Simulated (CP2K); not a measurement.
# NEXAFS of cyclobutanone from linear-response TDDFT, part 3 of 3

Where do the core excitations of cyclobutanone lie (C K edge), and which settings decide that?

CP2K 2026.2; core excitations of cyclobutanone by linear-response TDDFT with core-valence separation.

So far. Step 4 (GW2X correction, C K edge): Against PBEh(45%) in aug-cc-pVDZ, the leading lines move by +6.46 eV (C2, to 288.25), +5.98 eV (C3, to 290.09) and +5.95 eV (C4, to 290.01). Step 6 (Another basis, C K edge): Against PBEh(45%) in aug-cc-pVDZ, the leading lines move by -0.26 eV (C2, to 281.53), -0.29 eV (C3, to 283.82) and -0.26 eV (C4, to 283.80); the strength of C2's goes from 0.0697 to 0.0733.

**7. Scalar relativity, C K edge**

Level of this step: core excitations by linear-response TDDFT with core-valence separation, all-electron GAPW, PBEh(45%) (CP2K).

Changed: relativity from none to ZORA.

run.inp reads:

```
&GLOBAL
  PROJECT mol
  RUN_TYPE ENERGY
  PRINT_LEVEL LOW
  PREFERRED_DIAG_LIBRARY SCALAPACK
&END GLOBAL
&FORCE_EVAL
  &DFT
    BASIS_SET_FILE_NAME EMSL_BASIS_SETS
    POTENTIAL_FILE_NAME POTENTIAL
    AUTO_BASIS RI_XAS MEDIUM
    CHARGE 0
    &MGRID
      CUTOFF 300
      REL_CUTOFF 50
      NGRIDS 5
    &END MGRID
    &QS
      METHOD GAPW
    &END QS
    &POISSON
      PERIODIC NONE
      PSOLVER WAVELET
    &END POISSON
    &SCF
      SCF_GUESS ATOMIC
      EPS_SCF 1.0E-07
      MAX_SCF 60
    &END SCF
    &RELATIVISTIC
      METHOD ZORA
      ZORA_TYPE MP
      TRANSFORMATION ATOM
    &END RELATIVISTIC
    &XC
      &XC_FUNCTIONAL
        &HYB_GGA_XC_PBEH
          _BETA 0.45
        &END HYB_GGA_XC_PBEH
      &END XC_FUNCTIONAL
      &HF
        FRACTION 0.45
        &MEMORY
          MAX_MEMORY 6000
        &END MEMORY
      &END HF
    &END XC
    &XAS_TDP
      &DONOR_STATES
        DEFINE_EXCITED BY_INDEX
        ATOM_LIST 2 3 4
        STATE_TYPES 1s 1s 1s
        N_SEARCH 5
        LOCALIZE
      &END DONOR_STATES
      TAMM_DANCOFF T
      N_EXCITED 30
      GRID C 150 200
      &KERNEL
        RI_REGION 3
        &XC_FUNCTIONAL
          &HYB_GGA_XC_PBEH
            _BETA 0.45
          &END HYB_GGA_XC_PBEH
        &END XC_FUNCTIONAL
        &EXACT_EXCHANGE
          FRACTION 0.45
        &END EXACT_EXCHANGE
      &END KERNEL
    &END XAS_TDP
    &LOCALIZE
    &END LOCALIZE
  &END DFT
  &SUBSYS
    &CELL
      ABC 13 13 13
      PERIODIC NONE
    &END CELL
    &TOPOLOGY
      &CENTER_COORDINATES
      &END CENTER_COORDINATES
    &END TOPOLOGY
    &COORD
      O     2.270691   -0.362258   -0.587488
      C     1.116872   -0.165043   -0.267961
      C     0.092434    0.930765   -0.606524
      C    -0.974531    0.112468    0.185684
      C     0.106624   -0.934057    0.599981
      H     0.356684    1.904824   -0.170569
      H    -0.081773    1.075102   -1.681426
      H    -1.439217    0.649108    1.019595
      H    -1.766574   -0.302381   -0.447270
      H     0.378017   -0.933657    1.665225
      H    -0.059225   -1.974871    0.290753
    &END COORD
    &KIND O
      BASIS_SET aug-cc-pVDZ
      POTENTIAL ALL
    &END KIND
    &KIND C
      BASIS_SET aug-cc-pVDZ
      POTENTIAL ALL
    &END KIND
    &KIND H
      BASIS_SET aug-cc-pVDZ
      POTENTIAL ALL
    &END KIND
  &END SUBSYS
&END FORCE_EVAL
```

On the command line:

```bash
> OMP_NUM_THREADS=4 cp2k.psmp -i run.inp -o run.out
```

Numbers of over 12 decimals in the logs are rounded to 6 here.

Log:

```text
 [... SCF ...]
 Total energy:                                              -231.166006
 [...]
  # Start of calculations for donor state of type 1s for atom   3 of kind C
    The following localized MO(s) have been associated with the donor state(s)
    based on the overlap with the components of a minimal STO basis:
                                             Spin   MO index     overlap(sum)
                                                1          5          0.98619
[...]
Mulliken population analysis retricted to the associated MO(s) yields:
                                                  Spin  MO index     charge
                                                     1         2      0.990
    Calculations done:
    First singlet XAS excitation energy (eV):                282.090079
  !===========================================================================!
  !     End of TDDFPT driven X-rays absorption spectroscopy calculations      !
  !===========================================================================!
 ENERGY| Total FORCE_EVAL ( QS ) energy [hartree]           -231.166006
```

The job ended after 54 s (4 threads of Arm Neoverse V1, shared host; peak memory 1.9 GiB).

Against PBEh(45%) in aug-cc-pVDZ, the leading lines move by +0.30 eV (C2, to 282.09), +0.29 eV (C3, to 284.40) and +0.30 eV (C4, to 284.36).

**8. Another input, C K edge**

In this try the input is made faulty on purpose, to show what that does.

run.inp reads:

```
&GLOBAL
  PROJECT mol
  RUN_TYPE ENERGY
  PRINT_LEVEL LOW
  PREFERRED_DIAG_LIBRARY SCALAPACK
&END GLOBAL
&FORCE_EVAL
  &DFT
    BASIS_SET_FILE_NAME EMSL_BASIS_SETS
    POTENTIAL_FILE_NAME POTENTIAL
    AUTO_BASIS RI_XAS MEDIUM
    CHARGE 0
    &MGRID
      CUTOFF 300
      REL_CUTOFF 50
      NGRIDS 5
    &END MGRID
    &QS
      METHOD GAPW
    &END QS
    &POISSON
      PERIODIC NONE
      PSOLVER WAVELET
    &END POISSON
    &SCF
      SCF_GUESS RESTART
      EPS_SCF 1.0E-07
      MAX_SCF 60
    &END SCF
    &XC
      &XC_FUNCTIONAL
        &HYB_GGA_XC_PBEH
          _BETA 0.45
        &END HYB_GGA_XC_PBEH
      &END XC_FUNCTIONAL
      &HF
        FRACTION 0.45
        &MEMORY
          MAX_MEMORY 6000
        &END MEMORY
      &END HF
    &END XC
    &XAS_TDP
      &DONOR_STATES
        DEFINE_EXCITED BY_INDEX
        ATOM_LIST 2 3 4
        STATE_TYPES 1s 1s 1s
        N_SEARCH 5
      &END DONOR_STATES
      TAMM_DANCOFF T
      N_EXCITED 30
      GRID C 150 200
      &KERNEL
        RI_REGION 3
        &XC_FUNCTIONAL
          &HYB_GGA_XC_PBEH
            _BETA 0.45
          &END HYB_GGA_XC_PBEH
        &END XC_FUNCTIONAL
        &EXACT_EXCHANGE
          FRACTION 0.45
        &END EXACT_EXCHANGE
      &END KERNEL
    &END XAS_TDP
  &END DFT
  &SUBSYS
    &CELL
      ABC 13 13 13
      PERIODIC NONE
    &END CELL
    &TOPOLOGY
      &CENTER_COORDINATES
      &END CENTER_COORDINATES
    &END TOPOLOGY
    &COORD
      O     2.270691   -0.362258   -0.587488
      C     1.116872   -0.165043   -0.267961
      C     0.092434    0.930765   -0.606524
      C    -0.974531    0.112468    0.185684
      C     0.106624   -0.934057    0.599981
      H     0.356684    1.904824   -0.170569
      H    -0.081773    1.075102   -1.681426
      H    -1.439217    0.649108    1.019595
      H    -1.766574   -0.302381   -0.447270
      H     0.378017   -0.933657    1.665225
      H    -0.059225   -1.974871    0.290753
    &END COORD
    &KIND O
      BASIS_SET aug-cc-pVDZ
      POTENTIAL ALL
    &END KIND
    &KIND C
      BASIS_SET aug-cc-pVDZ
      POTENTIAL ALL
    &END KIND
    &KIND H
      BASIS_SET aug-cc-pVDZ
      POTENTIAL ALL
    &END KIND
  &END SUBSYS
&END FORCE_EVAL
```

Log:

```text
 [... SCF ...]
 Total energy:                                              -231.011645
 [...]
  # Start of calculations for donor state of type 1s for atom   3 of kind C
    The following canonical MO(s) have been associated with the donor state(s)
    based on the overlap with the components of a minimal STO basis:
                                             Spin   MO index     overlap(sum)
                                                1          5          0.94795
[...]
Mulliken population analysis retricted to the associated MO(s) yields:
                                                  Spin  MO index     charge
                                                     1         2      0.995
    Calculations done:
    First singlet XAS excitation energy (eV):                281.789146
  !===========================================================================!
  !     End of TDDFPT driven X-rays absorption spectroscopy calculations      !
  !===========================================================================!
 ENERGY| Total FORCE_EVAL ( QS ) energy [hartree]           -231.011645
```

It took 19 s on 4 threads; peak memory 1.9 GiB.

The input has a fault: the core orbitals of equivalent atoms are not localised. Against PBEh(45%) in aug-cc-pVDZ, the leading lines move by 0.00 eV (C2, to 281.79), +0.25 eV (C3, to 284.36) and +0.04 eV (C4, to 284.10).

The donor orbital has only 91 % of its charge on the excited atom.

| atom | energy (eV) | states | strength, one atom |
| --- | --- | --- | --- |
| C2 (bonded to 2 C and O) | 281.79 | 1 | 0.0696 |
|  | 287.48 | 1 | 0.0046 |
|  | 287.63 | 1 | 0.0054 |
|  | 288.48 | 1 | 0.0034 |
| C3 (bonded to 2 C and 2 H), 2 alike | 284.36 | 1 | 0.0061 |
|  | 285.04 | 1 | 0.0120 |
|  | 285.17 | 1 | 0.0128 |
|  | 286.15 | 1 | 0.0095 |
| C4 (bonded to 2 C and 2 H) | 283.53 | 1 | 0.0039 |
|  | 284.10 | 1 | 0.0069 |
|  | 284.94 | 1 | 0.0163 |
|  | 285.08 | 2 | 0.0111 |

**9. The C K edge level by level**

| level | exact exchange (%) | C2 (eV) | C3 (eV) | C4 (eV) |
| --- | --- | --- | --- | --- |
| PBEh(45%) | 45 | 281.79 | 284.11 | 284.06* |
| PBEh(60%) | 60 | 285.41 | 288.85* | 288.49 |
| PBEh(45%) + GW2X | 45 | 288.25 | 290.09 | 290.01* |

Leading lines; a star marks one with a weaker line over the strength cut below it.

**10. Outcome**

```json
{
 "C 1s ionisation energy, PBEh(45%) + GW2X": "C2 295.07, C3 292.26 and C4 292.27 eV",
 "C K edge, leading lines, PBEh(45%) + GW2X": "C2 288.25 eV, C3 290.09 eV and C4 290.01 eV"
}
```

In words: ZORA raises the C K line by 0.30 eV in this basis. At the C K edge the leading line of C2 moves from 281.8 eV (PBEh(45%)) to 285.4 eV (PBEh(60%)); with GW2X it lies at 288.2 eV (PBEh(45%)). At PBEh(45%) + GW2X the leading lines run from C2 (bonded to 2 C and O) to C3 (bonded to 2 C and 2 H) over 1.84 eV. Lines are vertical, at one geometry, with no vibrational structure. GW2X ionisation energies and lines can be off by 1 to 2 eV either way, and a good line position may hide errors that cancel. These values hold no scalar relativity, about 0.1 eV for C 1s. Rydberg lines, and the discretised continuum above threshold, depend on the basis and the box.

[Banner, clock and machine lines of the logs are left out without a mark of their own.]

[Logs are printed without paths, hosts, clocks, repeated set-up lines and the standing remarks that a program may print on its own settings, such as how far it seeks lower states.]

[Hosts, paths, dates, database ids (printed as entryN), source tags and the programs' standing remarks are cut or masked in the printed files.]
